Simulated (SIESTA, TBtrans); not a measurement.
# 7 layers of LiF(001) between ordered CoFe, Fe at both faces (100) leads (relaxed at zero bias, lead layers held): electron transport, part 2 of 5

Which level of theory is enough for the transmission of 7 layers of LiF(001) between ordered CoFe, Fe at both faces (100) leads (relaxed at zero bias, lead layers held)? The current runs along the third cell vector; the first and last atoms are layers of the leads.

SIESTA 5.4.2 and TBtrans 5.4.2; PBE, numerical atomic orbitals (DZP), PseudoDojo norm-conserving files converted to PSML; other levels are named step by step (the session's first sound run).

So far. Step 2 (Relaxing the channel): The path lists 3 of the run's 4 geometries; the energy of the last one is missing from the table. From the first geometry to the last the energy changes by -0.0668 eV.

## 3. One principal layer of the lead

This step: PBE, numerical atomic orbitals (DZP), PseudoDojo norm-conserving files converted to PSML; periodic bulk run (SIESTA 5.4.2).

System of this step: principal layer of the lead. The cell holds 6 atoms: 3 Co and 3 Fe. Cell: a = 2.857 Å, b = 2.857 Å, c = 8.571 Å, α = 90.0°, β = 90.0°, γ = 90.0°. The structure's axis is c.

The half-infinite leads enter through self-energies, which come from the Hamiltonian of one bulk principal layer. This run also gives the lead's Fermi level, to which the junction is matched.

Input file ELEC.fdf:

```
SystemLabel ELEC
NumberOfAtoms 6
NumberOfSpecies 4
%block ChemicalSpeciesLabel
  1 27 Co
  2 26 Fe
  3 9 F
  4 3 Li
%endblock ChemicalSpeciesLabel
LatticeConstant 1.0 Ang
%block LatticeVectors
  2.857000 0.000000 0.000000
  0.000000 2.857000 0.000000
  0.000000 0.000000 8.571000
%endblock LatticeVectors
AtomicCoordinatesFormat Ang
%block AtomicCoordinatesAndAtomicSpecies
  0.000000 0.000000 0.714250 1
  1.428500 1.428500 2.142750 2
  0.000000 0.000000 3.571250 1
  1.428500 1.428500 4.999750 2
  0.000000 0.000000 6.428250 1
  1.428500 1.428500 7.856750 2
%endblock AtomicCoordinatesAndAtomicSpecies
%block DM.InitSpin
  1 1.80
  2 2.60
  3 1.80
  4 2.60
  5 1.80
  6 2.60
%endblock DM.InitSpin
XC.Functional GGA
XC.Authors PBE
PAO.BasisSize DZP
PAO.EnergyShift 0.01 Ry
PAO.SplitNorm 0.15
Mesh.Cutoff 300 Ry
ElectronicTemperature 300 K
Spin polarized
MaxSCFIterations 200
SCF.MustConverge true
SCF.DM.Tolerance 0.0001
SCF.H.Tolerance 0.001 eV
SCF.Mixer.Method Pulay
SCF.Mixer.Weight 0.05
SCF.Mixer.History 10
WriteMullikenPop 1
PAO.Polarization.NonPerturbative true
%block kgrid.MonkhorstPack
  10 0 0 0.0
  0 10 0 0.0
  0 0 12 0.0
%endblock kgrid.MonkhorstPack
Diag.ParallelOverK true
TS.HS.Save true
TS.DE.Save true
```

On the command line:

```bash
$ OMP_NUM_THREADS=1 mpirun -n 4 siesta ELEC.fdf > periodic.lead.out
```

What it wrote:

```text
[set-up: chosen lines alone; mixer, timer, moment and ruler lines and repeats of a warning are left out throughout]
                           *  WELCOME TO SIESTA  *
reinit: Reading from file ELEC.fdf
reinit: System Label: ELEC
Semicore shell(s) with  8 electrons included in the valence for Co
Semicore shell(s) with  8 electrons included in the valence for Fe
Semicore shell(s) with  2 electrons included in the valence for Li
%block PAO.Basis                 # Define Basis set
# WARNING: This information might be incomplete!
Co                    5                    # Species label, number of l-shells
 n=3   0   1                         # n, l, Nzeta
   2.290
   1.000
 n=4   0   2                         # n, l, Nzeta
   6.393      4.640
   1.000      1.000
 n=3   1   1                         # n, l, Nzeta
   2.537
   1.000
 n=4   1   1                         # n, l, Nzeta
   6.393
   1.000
 n=3   2   2                         # n, l, Nzeta
   3.921      2.439
   1.000      1.000
Fe                    5                    # Species label, number of l-shells
 n=3   0   1                         # n, l, Nzeta
   2.379
   1.000
 n=4   0   2                         # n, l, Nzeta
   6.575      4.796
   1.000      1.000
 n=3   1   1                         # n, l, Nzeta
   2.635
   1.000
 n=4   1   1                         # n, l, Nzeta
   6.575
   1.000
 n=3   2   2                         # n, l, Nzeta
   4.098      2.575
   1.000      1.000
F                     3                    # Species label, number of l-shells
 n=2   0   2                         # n, l, Nzeta
   3.215      2.050
   1.000      1.000
 n=2   1   2                         # n, l, Nzeta
   3.929      2.489
   1.000      1.000
 n=3   2   1                         # n, l, Nzeta
   3.929
   1.000
Li                    3                    # Species label, number of l-shells
 n=1   0   1                         # n, l, Nzeta
   2.447
   1.000
 n=2   0   2                         # n, l, Nzeta
   8.986      6.783
   1.000      1.000
 n=2   1   1                         # n, l, Nzeta
   8.986
   1.000
%endblock PAO.Basis
siesta: System type = bulk
initatomlists: Number of atoms, orbitals, and projectors:      6   114   108
redata: Spin configuration                          = collinear
redata: Mesh Cutoff                                 =   300.0000 Ry
redata: Max. number of SCF Iter                     =      200
Total number of electrons:    99.000000
siesta: k-grid: Number of k-points = 660
Attempting to read DM from file... Failed...
InitMesh: MESH = 30 x 30 x 90 = 81000
InitMesh: Mesh cutoff (required, used) =   300.000   304.736 Ry
[...]
iscf     Eharris(eV)        E_KS(eV)     FreeEng(eV)     dDmax    Ef(eV) dHmax(eV)
   scf:    1   -22648.617837   -22699.162567   -22699.171494  0.624144 -1.592092 15.077845
   scf:    2   -22710.876692   -22705.548266   -22705.557175  0.075113 -1.923840 10.775844
   scf:    3   -22721.283929   -22714.479311   -22714.488351  0.166903 -2.760389  7.239078
   scf:    4   -22720.404790   -22719.046419   -22719.055887  0.176059 -3.902819  0.433648
   scf:    5   -22719.002016   -22719.048084   -22719.057400  0.015869 -3.839229  0.818170
   scf:    6   -22719.214407   -22719.144905   -22719.153387  0.055373 -3.778981  0.276271
   scf:    7   -22719.153222   -22719.151033   -22719.159501  0.002804 -3.784052  0.080450
   scf:    8   -22719.129988   -22719.144880   -22719.153116  0.007463 -3.772074  0.305983
   scf:    9   -22719.145404   -22719.152385   -22719.160588  0.004854 -3.786022  0.110409
   scf:   10   -22719.153694   -22719.153527   -22719.161760  0.001749 -3.782825  0.006376
   scf:   11   -22719.153727   -22719.153617   -22719.161791  0.001178 -3.779878  0.005280
   scf:   12   -22719.153602   -22719.153612   -22719.161794  0.000246 -3.779827  0.004462
   scf:   13   -22719.153617   -22719.153614   -22719.161793  0.000091 -3.779852  0.004692
   scf:   14   -22719.153615   -22719.153615   -22719.161795  0.000041 -3.780135  0.001105
   scf:   15   -22719.153617   -22719.153616   -22719.161795  0.000021 -3.780087  0.000258
SCF Convergence by DM+H criterion
max |DM_out - DM_in|         :     0.0000207988
max |H_out - H_in|      (eV) :     0.0002581926
SCF cycle converged after 15 iterations
[...]
siesta: E_KS(eV) =           -22719.1536
[...]
Max    0.000000    constrained
[...]
siesta: Final energy (eV):
siesta:  Band Struct. =   -3644.181252
siesta:       Kinetic =   10247.347687
siesta:       Hartree =    5730.876863
siesta:         Edftu =       0.000000
siesta:       Eso     =       0.000000
siesta:    Ext. field =       0.000000
siesta:         Exch. =   -3558.206457
siesta:         Corr. =    -183.475103
siesta:     Bulk bias =       0.000000
siesta:   Exch.-corr. =   -3741.681560
siesta:  Ion-electron =  -22177.982012
siesta:       Ion-ion =  -12777.714595
siesta:       Ekinion =       0.000000
siesta: D3 dispersion =       0.000000
siesta:         Total =  -22719.153616
siesta:         Fermi =      -3.780087
[...]
WARNING: BASIS_ENTHALPY and BASIS_HARRIS_ENTHALPY files are deprecated. They will be removed in future releases.
[...]
Mulliken Atomic Populations:
Atom #   charge [q] valence [e]      Sz [e]  Species
     1    -0.008506   17.008506    1.734920  Co
     2     0.008506   15.991494    2.919109  Fe
     3    -0.008506   17.008506    1.734920  Co
     4     0.008506   15.991494    2.919109  Fe
     5    -0.008506   17.008506    1.734920  Co
     6     0.008506   15.991494    2.919109  Fe
-------------------------------------------
 Total     0.000000               13.962087
[...]
Job completed
Job completed
```

It took 65 s on 4 MPI ranks of Arm Neoverse V2, shared host; peak memory 0.82 GiB.

This step gave:

```
free energy                                    : -22719.1618 eV
Fermi energy                                   : -3.780 eV
orbitals                                       : 114
largest coupling past the next principal layer : 0 eV
```

Mulliken moment by atom:

| atom | Mulliken moment (μB) |
| --- | --- |
| Co1 | 1.74 |
| Fe2 | 2.92 |
| Co3 | 1.74 |
| Fe4 | 2.92 |
| Co5 | 1.74 |
| Fe6 | 2.92 |

SIESTA lists orbital radii in bohr. The longest on the lead's atoms, 6.58 bohr, is 3.48 Å, so two such orbitals overlap up to 6.96 Å; the nearest atoms of layers two apart are 10.20 Å apart. The projectors of the pseudopotentials let the Hamiltonian reach a little farther than the overlap.

A principal layer may touch only the next one. The stored Hamiltonian has no element past the next layer.

(Continued in part 3 of 5.)

[Logs are printed without paths, hosts, clocks, repeated set-up lines and the standing remarks that a program may print on its own settings, such as how far it seeks lower states.]

[Hosts, paths, dates, database ids (printed as entryN), source tags and the programs' standing remarks are cut or masked in the printed files.]

[The hand estimate by Mott's formula is printed only where it lies within 25 % of the full integral.]
